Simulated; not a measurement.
# 1T-SrBr2 bilayer (AA) in a perpendicular field, part 2 of 3

What dipole does a perpendicular field induce in the 1T-SrBr2 bilayer (AA), and does the gap follow? A positive field points along +c.

Plane-wave DFT, PBEsol-D3(BJ), built-in PAW (the session's first sound run).

So far. Step 2 (Relaxation): The lattice constant a goes from 4.258 to 4.451 Å.

## 3. Single point, field 0, start network

A sawtooth potential applies the field, turning back in the middle of the vacuum. With the dipole correction the typed value is the field outside the slab. The induced dipole is small, so the SCF threshold is tight.

The cell differs from the one that the last finished run ended in (c 52.171 → 27.117 Å).

Contents of input.yaml:

```yaml
crystal:
  lattice:
    - [4.4512747745, 0.0, 0.0]
    - [-2.2256373873, 3.8549170339, 0.0]
    - [0.0, 0.0, 27.1168095605]
  atoms:
    - { symbol: Br, position: [0.6666666667, 0.3333333333, 0.331897452] }
    - { symbol: Sr, position: [0.0, 0.0, 0.3899638047] }
    - { symbol: Br, position: [0.3333333333, 0.6666666667, 0.4476465857] }
    - { symbol: Br, position: [0.6666666667, 0.3333333333, 0.5523534143] }
    - { symbol: Sr, position: [0.0, 0.0, 0.6100361953] }
    - { symbol: Br, position: [0.3333333333, 0.6666666667, 0.668102548] }
kpoints:
  mp_grid: { grid: [12, 12, 1] }
  band_path:
    path: [[0, 0, 0], [0.5, 0, 0], [0.33333333, 0.33333333, 0], [0, 0, 0]]
    npoints: 16
hamiltonian:
  xc: pbesol
  dispersion: d3bj
scf:
  occupations: { method: fermi_dirac, width: 0.02585 }
  convergence: { dr2_threshold: 1.0e-10 }
efield:
  axis: 3
  dipole_correction: true
  ramp_position: 0.97
  ramp_width: 0.06
  amplitude: 0
output:
  dos: { projected: true, e_range: [-6, 5] }
  bader: true
  write_potential: true
  write_density: true
  volumetric_format: npy
  elf: true
```

Launch:

```
$ dft run input.yaml --threads 4 --pin off --max-ram 6144MiB --backend cpu --events-out ev --progress --plain --runs-dir out
```

Numbers of over 12 decimals in the logs are rounded to 6 here.

The program printed:

```text
[...]
Crystal: 6 atoms, lattice volume = 465.305 Å³
Basis set: ecut = 420 eV, 9133 PW (Γ)
Bands: 30, of which v1, the nominal top of the filled ones, is band 24 counted from 1 (23 counted from 0)
Symmetry: 6 space group operations
k-points: 19 of 144 (time reversal used)
[...]
SCF iter   1: F=—  HF=-17943.990094 eV  |F-HF|=—  |Δ(HF+E_count)|=         —  Δρ=1.17e-3  dr2=1.43e-2  ethr=1.77e-3  p=0.000 e·Å  D=8.73e-14 V/Å  ΔV_dip=-0.00 eV  dr2_dipole=2.49e-9  V_vac-E_F(+/−)=5.01/5.01 eV  ⟨swp⟩=16.9  Hψ=4704  notcnv=0
efield: sawtooth ramp at fractional position 0.9700 (set: `efield.ramp_position`, or a place that a band, a saddle search or an elastic batch's reference lends), width 0.0600; the density the first Hamiltonian is built on has a dipole p = 0.000 e·Å; the dipole correction subtracts the counter field D = 8.73e-14 V/Å, which shifts the + side's vacuum level by -0.00 eV against the − side's; the planar-averaged density in the ramp window peaks in size at 5.9e-6 e/Å³
[...]
SCF iter   2: F=—  HF=-17943.989688 eV  |F-HF|=—  |Δ(HF+E_count)|=   4.06e-4  Δρ=6.18e-4  dr2=2.57e-3  ethr=2.98e-5  p=0.000 e·Å  D=1.29e-5 V/Å  ΔV_dip=-0.00 eV  dr2_dipole=3.80e-9  V_vac-E_F(+/−)=4.93/4.94 eV  ⟨swp⟩=3.5  Hψ=1291  notcnv=0  defer=27
[...]
SCF iter  10: F=-17943.989998 eV  HF=-17943.989998 eV  |F-HF|=1.82e-11  |Δ(HF+E_count)|=    0.00e0  Δρ=2.69e-8  dr2=4.06e-12  ethr=1.00e-12  p=0.000 e·Å  D=1.70e-7 V/Å  ΔV_dip=-0.00 eV  dr2_dipole=4.93e-13  V_vac-E_F(+/−)=4.94/4.94 eV  ⟨swp⟩=2.7  Hψ=1106  notcnv=0
SCF 1 converged in 10 iterations: F = -17943.989998 eV  dr2 = 4.06e-12
[...]
NSCF: frozen V_eff on 49 k-points
efield: sawtooth ramp at fractional position 0.9700 (kept from the solve that this one continues, or follows in the run), width 0.0600; the density the first Hamiltonian is built on has a dipole p = 0.000 e·Å; the dipole correction subtracts the counter field D = 1.70e-7 V/Å, which shifts the + side's vacuum level by -0.00 eV against the − side's; the planar-averaged density in the ramp window peaks in size at 2.4e-8 e/Å³
[...]
SCF converged after 10 iterations
Free energy (F): -17943.989998 eV
[...]
Internal energy: -17943.989998 eV  (E = F + TS)
E sigma→0 (E₀):  -17943.989998 eV
Fermi energy:    -0.601824 eV
Dipole field:    D = -0.000000 V/Å  (p = -0.000001 e·Å, saw-weighted, corrected)
Work function:   Φ+ = 4.9439 eV   Φ− = 4.9439 eV
Levels:          The Fermi level and band energies are counted from a zero that moves with the ramp; work functions are not
[...]
--- Band table (eV; the first three rows and the last of 19) ---
  k-point 0: bands = [... 20 lower, -3.3718, -3.2576, -3.2576, -3.0281, 1.7385, 2.3431, 2.8694, 2.8694, ... 2 higher]
  k-point 1: bands = [... 20 lower, -3.4052, -3.3392, -3.2808, -3.0047, 1.9289, 2.4688, 2.7686, 2.8191, ... 2 higher]
  k-point 2: bands = [... 20 lower, -3.4898, -3.3448, -3.3061, -3.0260, 2.2751, 2.5074, 2.7130, 2.9633, ... 2 higher]
  k-point 18: bands = [... 20 lower, -3.7753, -3.5762, -3.5140, -3.5140, 2.9342, 3.2544, 3.2544, 3.4006, ... 2 higher]
--- Bader charges: 6 sites ---
  site symbol  charge [e]  shift [e]
     0     Br     -0.7586     0.0000
     1     Sr      1.5164     0.0000
     2     Br     -0.7578     0.0000
     3     Br     -0.7578     0.0000
     4     Sr      1.5164     0.0000
     5     Br     -0.7586     0.0000
  estimated error of the sums over rays = 3.6e-4 e
```

Run time: 24 s. Hardware: 4 threads of AMD EPYC 7R13 (Zen 3), shared host; peak memory 0.92 GiB.

In the SCF lines HF is the Harris–Foulkes energy and dr2 the Hartree energy of the density residual, in eV; the loop may stop once dr2 is under the threshold and the program's other checks hold. Hψ counts applications of the Hamiltonian.

Numbers from this step:

| Property | Result |
| --- | --- |
| dipole along the normal | -1.15e-6 e·Å |
| gap along the path | 4.740 eV |
| smallest direct gap along the path | 4.767 eV |
| ionisation energy, upper face | 7.344 eV |
| electron affinity, upper face | 2.604 eV |
| gap, the smaller of path and mesh | 4.740 eV |

Running mean over a fixed 2.7 Å (it still follows the layers) of the planar mean; the ramp of the sawtooth is left out. Electron's electrostatic potential energy less the Fermi level against z:

z (Å), electron's electrostatic potential energy less the Fermi level (eV) and a bar from the least value:
```
      3.5       4.94 ##############################
      4.0       4.94 ##############################
      4.5       4.94 ##############################
      5.0       4.94 ##############################
      5.5       4.94 ##############################
      6.0       4.92 ##############################
      6.5       4.84 ##############################
      7.0       4.43 #############################
      7.5       2.97 #########################
      8.0       0.88 ####################
      8.5      -0.80 ###############
      9.0      -2.90 ##########
      9.5      -5.75 ###
     10.0      -6.80 
     10.5      -6.55 #
     11.0      -6.75 
     11.5      -6.37 #
     12.0      -3.81 ########
     12.5      -1.40 ##############
     13.0      -0.21 #################
     13.5       0.31 ##################
     14.0      -0.01 #################
     14.5      -1.06 ###############
     15.0      -3.13 #########
     15.5      -5.93 ##
     16.0      -6.82 
     16.5      -6.55 #
     17.0      -6.74 
     17.5      -6.25 #
     18.0      -3.58 ########
     18.5      -1.16 ##############
     19.0       0.44 ###################
     19.5       2.49 ########################
     20.0       4.20 ############################
     20.5       4.80 ##############################
     21.0       4.91 ##############################
     21.5       4.94 ##############################
     22.0       4.94 ##############################
     22.5       4.94 ##############################
     23.0       4.94 ##############################
     23.5       4.94 ##############################
     24.0       4.94 ##############################
```

The density of states has structure finer than the step of the table below, so its rows give means over 0.25 eV, whole bins alone (the curve runs from -6 to 3.26 eV). Peaks (eV: height): -4.210: 22.4, -3.630: 25.0, -3.520: 45.1, -3.440: 26.8, -3.300: 26.5, -3.080: 35.7, -2.910: 34.0.

Table of density of states by energy, zero at the Fermi level of the run, which the smearing sets inside the gap; means over each step:

```csv
energy (eV),density of states (states/eV a cell)
-4.75,0
-4.50,1.32
-4.25,11.1
-4.00,9.93
-3.75,7.32
-3.50,17.4
-3.25,14.2
-3.00,20.6
-2.75,11.5
-2.50,3.28
-2.25,0
-2.00,0
-1.75,0
-1.50,0
-1.25,0
-1.00,0
-0.75,0
-0.50,0
-0.25,0
0.00,0
0.25,0
0.50,0
0.75,0
1.00,0
1.25,0
1.50,0
1.75,0
2.00,0
2.25,0.00657
2.50,1.70
2.75,3.71
3.00,5.70
```

Projected DOS per atom over height of the atomic layer and energy from the Fermi level. Layers: Br Sr Br Br Sr Br from below.

Ten even steps from '_' (0.00 states/eV) to '@' (5.19 states/eV), each cell a mean:
```
____________
____________
____________
____________
____________
____________
____________
____________
____________
____________
____________
____________
____________
____....____
++__%%%%__++
@@__====__@@
++__++++__++
--__****__--
____....____
____________
____________
____________
```
Columns: height of the atomic layer (Å) from 9 to 18.1 (not evenly spaced); rows upwards: energy from the Fermi level (eV) from -5.96 to 3.22.

The electronic bands at the labelled points (eV, zero at the Fermi level of the run, which the smearing sets inside the gap):

```
  point  band 21  band 22  band 23  band 24  band 25  band 26  band 27  band 28
      Γ    -2.77    -2.66    -2.66    -2.43     2.34     2.94     3.47     3.47
halfway    -2.99    -2.83    -2.67    -2.51     2.76     3.01     3.71     4.05
      M    -3.16    -2.99    -2.94    -2.71     2.41     2.73     4.37     4.50
halfway    -3.16    -2.99    -2.92    -2.79     2.84     3.12     4.17     4.25
      K    -3.17    -2.97    -2.91    -2.91     3.54     3.86     3.86     4.00
halfway    -3.08    -2.94    -2.63    -2.59     3.16     3.19     3.49     3.70
      Γ    -2.77    -2.66    -2.66    -2.43     2.34     2.94     3.47     3.47
```

ELF in the ca plane at fractional y = 0.000, with atoms of Sr within 0.2 Å of it. It is the smooth field of the valence electrons, not physical close to the nuclei.

Values, 7 rows by 16 columns, each cell a mean:
```
0.00 0.00 0.00 0.00 0.00 0.00 0.01 0.12 0.71 0.71 0.11 0.01 0.01 0.17 0.71 0.72
0.00 0.00 0.00 0.00 0.00 0.02 0.18 0.22 0.36 0.35 0.21 0.10 0.12 0.20 0.40 0.32
0.00 0.00 0.00 0.00 0.00 0.09 0.48 0.65 0.19 0.20 0.64 0.24 0.30 0.63 0.16 0.24
0.00 0.00 0.00 0.00 0.01 0.13 0.56 0.74 0.31 0.32 0.73 0.29 0.35 0.73 0.26 0.37
0.00 0.00 0.00 0.00 0.00 0.07 0.41 0.55 0.14 0.15 0.54 0.20 0.26 0.52 0.12 0.17
0.00 0.00 0.00 0.00 0.00 0.01 0.10 0.12 0.55 0.54 0.12 0.06 0.07 0.12 0.60 0.49
0.00 0.00 0.00 0.00 0.00 0.00 0.01 0.15 0.65 0.65 0.14 0.01 0.01 0.21 0.61 0.69
```
Columns run along c (16.0 Å, from fractional 0.07 to 0.66 of the cell), rows up along a (4.5 Å). Atoms in or near the plane, at fractional coordinates: Sr at (0.39, 0.00), Sr at (0.61, 0.00).

Valence density in the ca plane at fractional y = 0.000, with atoms of Sr within 0.2 Å of it. It is the smooth field of the valence electrons, not physical close to the nuclei.

Values in e/Å³, 7 rows by 16 columns, each cell a mean:
```
0.0 0.0 0.0 0.0 0.0 0.0 0.0 0.1 1.7 1.7 0.1 0.0 0.0 0.1 1.8 1.5
0.0 0.0 0.0 0.0 0.0 0.0 0.0 0.1 0.4 0.4 0.1 0.0 0.0 0.1 0.4 0.3
0.0 0.0 0.0 0.0 0.0 0.0 0.1 0.1 0.1 0.1 0.1 0.1 0.1 0.1 0.1 0.1
0.0 0.0 0.0 0.0 0.0 0.0 0.1 0.2 0.1 0.1 0.2 0.1 0.1 0.2 0.1 0.1
0.0 0.0 0.0 0.0 0.0 0.0 0.0 0.1 0.1 0.1 0.1 0.0 0.1 0.1 0.1 0.1
0.0 0.0 0.0 0.0 0.0 0.0 0.0 0.1 0.7 0.7 0.1 0.0 0.0 0.1 0.8 0.6
0.0 0.0 0.0 0.0 0.0 0.0 0.0 0.1 1.8 1.8 0.1 0.0 0.0 0.1 2.0 1.7
```
Columns run along c (16.0 Å, from fractional 0.07 to 0.66 of the cell), rows up along a (4.5 Å). Atoms in or near the plane, at fractional coordinates: Sr at (0.39, 0.00), Sr at (0.61, 0.00).

Electrostatic potential energy in the ca plane at fractional y = 0.000, with atoms of Sr within 0.2 Å of it. With pseudopotentials it is smooth inside the atoms' cores, unlike the true potential.

Values in eV, 7 rows by 16 columns, each cell a mean:
```
  4   4   4   4   4   4   3  -2 -48 -47  -2   3   3  -3 -53 -42
  4   4   4   4   4   4   4   1  -9  -9   1   3   3   0 -10  -8
  4   4   4   4   4   4   3   2   0   0   1   3   3   1   0   1
  4   4   4   4   4   4   3   1   2   2   1   3   3   1   2   2
  4   4   4   4   4   4   4   2  -1  -1   2   3   3   1  -1  -1
  4   4   4   4   4   4   3   0 -19 -19   0   3   3  -1 -21 -16
  4   4   4   4   4   4   3  -3 -55 -55  -3   3   3  -4 -61 -49
```
Columns run along c (16.0 Å, from fractional 0.07 to 0.66 of the cell; values clipped at the 3rd and 97th percentile), rows up along a (4.5 Å). Atoms in or near the plane, at fractional coordinates: Sr at (0.39, 0.00), Sr at (0.61, 0.00).

The gap is 4.74 eV, with the valence edge 7.34 eV and the conduction edge 2.60 eV under the upper vacuum level.

## 4. Single point, field 0.03 V/Å

input.yaml, as its differences from that of step 3:

```diff
@@ -28,6 +28,4 @@
   ramp_width: 0.06
-  amplitude: 0
+  amplitude: 0.03
 output:
-  dos: { projected: true, e_range: [-6, 5] }
-  bader: true
   write_potential: true
@@ -35,2 +33 @@
   volumetric_format: npy
-  elf: true
```

The program printed:

```text
[...]
Crystal: 6 atoms, lattice volume = 465.305 Å³
Basis set: ecut = 420 eV, 9133 PW (Γ)
Bands: 30, of which v1, the nominal top of the filled ones, is band 24 counted from 1 (23 counted from 0)
Symmetry: 6 space group operations
k-points: 19 of 144 (time reversal used)
[...]
k-point 0: bands = [... 20 lower, -3.3790, -3.2501, -3.2501, -3.0268, 1.7365, 2.3441, 2.8624, 2.8624, ... 2 higher]
  k-point 1: bands = [... 20 lower, -3.4118, -3.3339, -3.2739, -3.0033, 1.9268, 2.4698, 2.7561, 2.8314, ... 2 higher]
  k-point 2: bands = [... 20 lower, -3.4953, -3.3388, -3.3065, -3.0239, 2.2717, 2.5091, 2.7108, 2.9643, ... 2 higher]
  k-point 18: bands = [... 20 lower, -3.7486, -3.5734, -3.5123, -3.5117, 2.9324, 3.2486, 3.2489, 3.4038, ... 2 higher]
[key lines of the parts left out:]
SCF converged after 11 iterations
Free energy (F): -17943.990346 eV
Fermi energy:    -0.602004 eV
Dipole field:    D = 0.009023 V/Å  (p = 0.023202 e·Å, saw-weighted, corrected)
```

It took 15 s on 4 threads; peak memory 0.83 GiB.

The dipole is 0.0232 e·Å, and the gap 4.737 eV.

## 5. Single point, field -0.03 V/Å

input.yaml, as its differences from that of step 4:

```diff
@@ -28,3 +28,3 @@
   ramp_width: 0.06
-  amplitude: 0.03
+  amplitude: -0.03
 output:
```

The program printed:

```text
[...]
Crystal: 6 atoms, lattice volume = 465.305 Å³
Basis set: ecut = 420 eV, 9133 PW (Γ)
Bands: 30, of which v1, the nominal top of the filled ones, is band 24 counted from 1 (23 counted from 0)
Symmetry: 6 space group operations
k-points: 19 of 144 (time reversal used)
[...]
k-point 0: bands = [... 20 lower, -3.3790, -3.2501, -3.2501, -3.0268, 1.7365, 2.3441, 2.8624, 2.8624, ... 2 higher]
  k-point 1: bands = [... 20 lower, -3.4118, -3.3339, -3.2739, -3.0033, 1.9268, 2.4698, 2.7561, 2.8314, ... 2 higher]
  k-point 2: bands = [... 20 lower, -3.4953, -3.3388, -3.3065, -3.0239, 2.2717, 2.5091, 2.7108, 2.9643, ... 2 higher]
  k-point 18: bands = [... 20 lower, -3.7486, -3.5734, -3.5123, -3.5117, 2.9324, 3.2486, 3.2489, 3.4038, ... 2 higher]
[key lines of the parts left out:]
SCF converged after 11 iterations
Free energy (F): -17943.990346 eV
Fermi energy:    -0.602004 eV
Dipole field:    D = -0.009023 V/Å  (p = -0.023202 e·Å, saw-weighted, corrected)
```

The job ended after 15 s (4 threads; peak memory 0.83 GiB; 59 s of CPU time).

The dipole is -0.0232 e·Å, and the gap 4.737 eV.

## 6. Atoms held, field 0.15 V/Å

input.yaml, as its differences from that of step 5:

```diff
@@ -26,5 +26,5 @@
   dipole_correction: true
-  ramp_position: 0.97
-  ramp_width: 0.06
-  amplitude: -0.03
+  ramp_position: 0.9594
+  ramp_width: 0.0811
+  amplitude: 0.15
 output:
```

The program printed:

```text
[...]
Crystal: 6 atoms, lattice volume = 465.305 Å³
Basis set: ecut = 420 eV, 9133 PW (Γ)
Bands: 30, of which v1, the nominal top of the filled ones, is band 24 counted from 1 (23 counted from 0)
Symmetry: 6 space group operations
k-points: 19 of 144 (time reversal used)
[...]
k-point 0: bands = [... 20 lower, -3.4701, -3.1509, -3.1509, -2.9968, 1.6915, 2.3658, 2.7690, 2.7690, ... 2 higher]
  k-point 1: bands = [... 20 lower, -3.4990, -3.2490, -3.1774, -2.9705, 1.8775, 2.4896, 2.6494, 2.8589, ... 2 higher]
  k-point 2: bands = [... 20 lower, -3.5723, -3.3079, -3.2478, -2.9795, 2.2041, 2.5236, 2.6764, 2.9792, ... 2 higher]
  k-point 18: bands = [... 20 lower, -3.6903, -3.5165, -3.4787, -3.4501, 2.8921, 3.1605, 3.1654, 3.4431, ... 2 higher]
[key lines of the parts left out:]
SCF converged after 11 iterations
Free energy (F): -17943.998699 eV
Fermi energy:    -0.605723 eV
Dipole field:    D = 0.045120 V/Å  (p = 0.116023 e·Å, saw-weighted, corrected)
```

The job ended after 16 s (4 threads; peak memory 0.82 GiB; 62 s of CPU time).

The dipole is 0.116 e·Å, and the gap 4.657 eV.

## 7. Single point, field 0.25 V/Å

input.yaml, as its differences from that of step 6:

```diff
@@ -28,3 +28,3 @@
   ramp_width: 0.0811
-  amplitude: 0.15
+  amplitude: 0.25
 output:
```

The program printed:

```text
[...]
Crystal: 6 atoms, lattice volume = 465.305 Å³
Basis set: ecut = 420 eV, 9133 PW (Γ)
Bands: 30, of which v1, the nominal top of the filled ones, is band 24 counted from 1 (23 counted from 0)
Symmetry: 6 space group operations
k-points: 19 of 144 (time reversal used)
[...]
k-point 0: bands = [... 20 lower, -3.5561, -3.0492, -3.0492, -2.9463, 1.6148, 2.3931, 2.6742, 2.6742, ... 2 higher]
  k-point 1: bands = [... 20 lower, -3.5816, -3.1526, -3.0761, -2.9162, 1.7945, 2.5073, 2.5558, 2.7639, ... 2 higher]
  k-point 2: bands = [... 20 lower, -3.5736, -3.2836, -3.1471, -2.9124, 2.1101, 2.4669, 2.6790, 2.9718, ... 2 higher]
  k-point 18: bands = [... 20 lower, -3.6868, -3.4356, -3.4354, -3.3449, 2.8284, 3.0641, 3.0759, 3.4963, ... 2 higher]
[key lines of the parts left out:]
SCF converged after 11 iterations
Free energy (F): -17944.014170 eV
Fermi energy:    -0.611702 eV
Dipole field:    D = 0.075212 V/Å  (p = 0.193404 e·Å, saw-weighted, corrected)
```

Elapsed: 16 s, on 4 threads; peak memory 0.82 GiB.

The dipole is 0.193 e·Å, and the gap 4.522 eV.

## 8. Single point, field -0.25 V/Å

input.yaml, as its differences from that of step 7:

```diff
@@ -28,4 +28,6 @@
   ramp_width: 0.0811
-  amplitude: 0.25
+  amplitude: -0.25
 output:
+  dos: { projected: true, e_range: [-6, 5] }
+  bader: true
   write_potential: true
@@ -33 +35,2 @@
   volumetric_format: npy
+  elf: true
```

The program printed:

```text
[...]
Crystal: 6 atoms, lattice volume = 465.305 Å³
Basis set: ecut = 420 eV, 9133 PW (Γ)
Bands: 30, of which v1, the nominal top of the filled ones, is band 24 counted from 1 (23 counted from 0)
Symmetry: 6 space group operations
k-points: 19 of 144 (time reversal used)
[...]
k-point 18: bands = [... 20 lower, -3.6872, -3.4361, -3.4359, -3.3454, 2.8279, 3.0636, 3.0754, 3.4958, ... 2 higher]
--- Bader charges: 6 sites ---
  site symbol  charge [e]  shift [e]
     0     Br     -0.7503     0.0000
     1     Sr      1.5163     0.0000
     2     Br     -0.7620     0.0000
     3     Br     -0.7535     0.0000
     4     Sr      1.5163     0.0000
     5     Br     -0.7667     0.0000
  estimated error of the sums over rays = 3.6e-4 e
[key lines of the parts left out:]
SCF converged after 11 iterations
Free energy (F): -17944.014170 eV
Fermi energy:    -0.612176 eV
Dipole field:    D = -0.075212 V/Å  (p = -0.193404 e·Å, saw-weighted, corrected)
```

Run time: 22 s. Hardware: 4 threads; peak memory 0.91 GiB.

The dipole is -0.193 e·Å, and the gap 4.522 eV.

[end of part 2 of 3]

[Logs are printed without paths, hosts, clocks, repeated set-up lines and the standing remarks that a program may print on its own settings, such as how far it seeks lower states.]

[Hosts, paths, dates, database ids (printed as entryN), source tags and the programs' standing remarks are cut or masked in the printed files.]

[Maps of the electrostatic potential energy from the program leave out the sawtooth potential of an applied field or a dipole correction, so their vacuum need not be flat; planar profiles and work functions include it.]

[The density of states shown here was stored with 400 of the rows of the run's finer table, so its peaks can read low, often by over a quarter, or be missed, and its means over a window can be off by a tenth or more.]
